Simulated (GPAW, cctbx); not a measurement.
# Bonding in MgO with F on a O site as X-rays see it

Question: by how much does bonding change the X-ray structure factors of MgO with F on a O site, and what does a routine refinement make of it?

The cell is our own: MgO with F on a O site, neutral, in a cell of 16 atoms, repeated periodically, so this is a dense ordered array of defects; cell and atoms are relaxed. All numbers below are calculated.

**1. Find the equilibrium geometry**

The density hangs on the geometry, so cell and atoms are relaxed first, with the symmetry held. The cutoff is set higher than for the density because stress converges slowly with plane waves.

Settings: GPAW 26.7.0, PBE, 900 eV, 3×3×3 k-points, Fermi–Dirac width 0.1 eV, spin-polarised, BFGS to 0.04 eV/Å.

```console
$ OMP_NUM_THREADS=1 mpirun -n 8 gpaw python run.py > gpaw.log
```

```text
BFGS:    0      -91.238198        1.410555
BFGS:    1      -91.391184        0.935631
BFGS:    2      -91.538611        0.493753
BFGS:    3      -91.550584        0.479879
BFGS:    4      -91.689816        0.430221
BFGS:    5      -91.744521        0.318563
BFGS:    6      -91.762378        0.096544
BFGS:    7      -91.763658        0.013309
cell  6.1442 6.1442 6.1442  60.00 60.00 60.00
volume 164.011 A^3, largest force 0.013 eV/A, largest stress 0.07 GPa
```

After 7 steps the volume has changed by +6.4 % and the energy by -0.525 eV; the largest stress left is 0.07 GPa. It took 3.6 min on 8 cores of Arm Neoverse V2 (shared host), peak memory 4.7 GiB.

Shortest distances after relaxation: Mg–O 2.104 Å, F–Mg 2.240 Å, Mg–Mg 2.976 Å, F–O 3.072 Å.

Relaxed structure: Fm-3m (no. 225), a = 8.6892 Å, b = 8.6892 Å, c = 8.6892 Å, α = 90.00°, β = 90.00°, γ = 90.00°.

| atom | mult. | x | y | z |
| --- | --- | --- | --- | --- |
| Mg1 | 24 | 0.2422 | 0 | 0 |
| Mg2 | 8 | 1/4 | 1/4 | 3/4 |
| F1 | 4 | 1/2 | 0 | 0 |
| O1 | 24 | 1/4 | 3/4 | 0 |
| O2 | 4 | 0 | 0 | 0 |

**2. The all-electron density**

X-rays see the whole electron density, so the PAW density is rebuilt with its core regions. Subtracting spherical free atoms from the same code cancels the cores and leaves the deformation density Δρ, the part due to bonding.

Settings: PBE, 550 eV, 4×4×4 k-points, Fermi–Dirac width 0.1 eV, spin-polarised; supercell of 16 atoms.

```console
$ OMP_NUM_THREADS=1 mpirun -n 8 gpaw python run.py > gpaw.log
```

```text
|iter:   1|       0s |  -99.946027 | +0.67 |       |  +0.7619|
|iter:   2|       2s |  -97.266795 | -0.63 | -0.98 |  +0.7267|
|iter:   3|       4s |  -90.193178 | +0.23 | -1.04 |  +0.4436|
...
|iter:  12|      23s |  -90.186738c| -6.55 | -5.22c|  +0.0003|
|iter:  13|      25s |  -90.186738c| -6.98 | -5.63c|  +0.0001|
|iter:  14|      28s |  -90.186738c| -7.49c| -6.07c|  +0.0000|
```

```text
grid (70, 70, 70)  electrons 161.000  moved by bonding 3.817 e
deformation density beyond 0.5 A of the nuclei: max 0.183, min -0.071 e/A^3
```

Deformation density in a plane through the shortest contact of the F atom at the origin, in 0.01 e/Å³ (clipped at ±99); x from -1.6 to 3.8 Å, y from 2.4 down to -2.4 Å:

```text
 15   7  -3  -1   .   .  -2  -2   9  16   .   .  15   7  -2  -2
 16   8  -2  -1   .   .  -2  -1   9  14   .   .  16   8  -3  -1
  9   3  -3  -6  -3  -3  -6  -2   4  10  16  16  10   2  -4  -5
  2  -2  -3  -4  -3  -4  -4  -3   0   3   7   6   1  -3  -4  -3
 -4  -4  -2   1   4   4   1  -4  -4  -4  -3  -4  -5  -4  -1   6
 -5  -4   1  10   .   6   9   0  -5  -4   0   .  -4  -3   7  15
 -2  -4   3  10   .   .  12   2  -5  -1   .   .  -1  -2  10  17
 -5  -4   1  10   .   5   7   0  -5  -4   0   .  -4  -3   7  16
 -4  -4  -3   1   4   4   0  -3  -4  -4  -3  -4  -5  -4  -1   7
  2  -1  -3  -4  -3  -4  -4  -3  -1   3   7   6   1  -2  -4  -3
  9   3  -3  -6  -3  -3  -6  -2   4  10  16  15  10   2  -4  -5
 16   8  -2  -1   .   .  -2  -1   9  15   .   .  16   8  -3  -1
 16   7  -3  -1   .   .  -2  -1   9  15   .   .  15   7  -2  -2
```

Atoms in or within 0.15 Å of the plane: Mg (2.2, 0.0), Mg (0.0, -2.2), Mg (0.0, 2.2), F (0.0, 0.0), O (2.2, 2.2), O (2.2, -2.2) Å. Dots mark points within about 0.45 Å of a nucleus; large values next to them are atomic features.

Along the shortest contact from the F atom at the map's origin, F–Mg at 2.24 Å, Δρ is -0.02 e/Å³ at the midpoint and highest, +0.13, 0.60 Å from F (points within 0.5 Å of a nucleus left out): little piles up between the atoms. At the midpoints of other shortest contacts it is +0.04 (Mg–O, 2.10 Å), -0.04 (Mg–Mg, 2.98 Å) and -0.03 (F–O, 3.07 Å) e/Å³. Point values carry grid noise of about 0.01 e/Å³. The moments given at the start die out. The run needed 14 iterations, 45 s.

Voronoi charges that stand out: F9 -0.022, O16 -0.440, Mg4 +0.387, Mg5 +0.387, Mg1 +0.382, Mg2 +0.382 e; medians by element: Mg +0.382, F -0.022, O -0.434 e.

**3. Structure factors**

The Fourier components of Δρ, added to those of the free atoms, give the static X-ray structure factors; the Mott–Bethe relation turns them into the Fourier components V of the potential that fast electrons feel.

```text
static structure factors of the conventional cell: F in electrons, V (Mott-Bethe) in volts
   h  k  l      d  |F| table  |F| free   |F| DFT   change   |V| free  |V| DFT  change %
   1  1  1  5.0167     8.172     8.213     9.058    0.845     0.349    0.201    -42.6
   0  2  0  4.3446     4.670     4.670     3.484   -1.186     0.027    0.130    384.4
   0  2  2  3.0721     5.088     5.070     4.205   -0.865     0.009    0.048        -
   1  3  1  2.6199     7.820     7.787     6.997   -0.790     0.043    0.081     87.8
   2  2  2  2.5084    94.219    95.140    84.335  -10.805     1.207    1.682     39.4
   0  4  0  2.1723   433.503   431.848   439.570    7.722     6.933    6.678     -3.7
   1  3  3  1.9934    20.012    19.917    19.776   -0.141     0.213    0.216      1.8
   0  4  2  1.9430     3.204     3.157     3.186    0.029     0.015    0.015        -
   2  4  2  1.7737     3.391     3.341     3.533    0.191     0.006    0.010        -
   3  3  3  1.6722    30.252    30.104    30.159    0.055     0.320    0.318     -0.3
   1  5  1  1.6722    16.579    16.557    16.650    0.093     0.241    0.239     -0.8
   0  4  4  1.5360   349.980   348.866   349.968    1.102     4.804    4.786     -0.4
   1  5  3  1.4687     4.562     4.577     4.409   -0.168     0.082    0.084      3.1
   2  4  4  1.4482     1.631     1.592     1.829    0.237     0.012    0.016        -
```

The largest X-ray change is -10.80 e on 222, 11.4 % of |F|. For electrons V goes as (Z − F)/g², so a change of F counts against Z − F, which is small at low angle and wherever the atoms' terms cancel: |V| of 111 moves by -42.6 % (0.35 to 0.20 V) against +10.3 % in |F|. The last three rows change by 1.10 e or less, against 10.80 e at the top: the effect is concentrated at low angle. The tabulated Hartree–Fock atoms differ from the free DFT atoms by up to 1.65 e, so the choice of reference atom matters too.

The weak rows with an odd index exist only through the defect array; among them the largest relative change is on 111, which goes from 8.21 to 9.06 e (+10.3 %).

**4. What a spherical-atom refinement makes of it**

Routine crystallography fits spherical atoms. To see the bias, intensities are simulated from tabulated atoms plus the DFT change ΔF, so that bonding alone can misfit (10776 reflections of the full sphere, merged to the counts below, to 0.4 Å, 0.5 % proportional noise plus counting noise, assumed isotropic U as listed, Δρ smeared by the mean U) and refined with cctbx over different ranges.

| range | data | R1 | GooF | U Mg1 (true 0.007) | U Mg2 (true 0.007) | U F1 (true 0.0075) | U O1 (true 0.0077) | largest shift (Å) | Δρ max, min (e/Å³) |
| --- | --- | --- | --- | --- | --- | --- | --- | --- | --- |
| all data | 323 | 0.0127 | 2.38 | 0.0070 | 0.0071 | 0.0074 | 0.0077 | 0.0000 | 0.24, -0.25 |
| low resolution, d > 0.84 | 50 | 0.0141 | 5.90 | 0.0071 | 0.0072 | 0.0070 | 0.0076 | 0.0000 | 0.16, -0.09 |
| high order, d < 0.75 | 259 | 0.0121 | 0.98 | 0.0070 | 0.0070 | 0.0074 | 0.0077 | 0.0000 | 0.14, -0.26 |
| occupancies free, d > 0.7 | 76 | 0.0102 | 3.30 | 0.0069 | 0.0071 | 0.0080 | 0.0093 | 0.0000 | 0.13, -0.10 |

With all data GooF is 2.38, so the misfit of spherical atoms stands above the noise; the top residual peak lies 0.55 Å from O and 1.63 Å from Mg. No U is off by more than 3 s.u. at low resolution. With Mg1 held at 1 and the scale free, the other occupancies refine to Mg2 1.001(0.006), F1 1.024(0.011), O1 1.043(0.006) and O2 1.043(0.013), on sites that are all full: they absorb part of the misfit, and only ratios to the fixed site mean anything.

**5. Answer**

Bonding moves 3.82 e in the primitive cell of MgO with F on a O site and changes the structure factors of the conventional cell in the table above by at most 10.80 e (222, 11.4 %). The bond at the defect, F–Mg, has Δρ = -0.02 e/Å³ at its midpoint. With all data GooF is 2.38, so the misfit of spherical atoms stands above the noise. Limits: static density, frozen cores, no spin–orbit coupling; a small neutral cell, so defects interact.

[Outputs are excerpts: Python notices, other lines and further rows are left out; steps that failed or that the build refused (PBEsol, TPSS) are not shown.]

[Logs are printed without paths, hosts, clocks, repeated set-up lines and the standing remarks that a program may print on its own settings, such as how far it seeks lower states.]
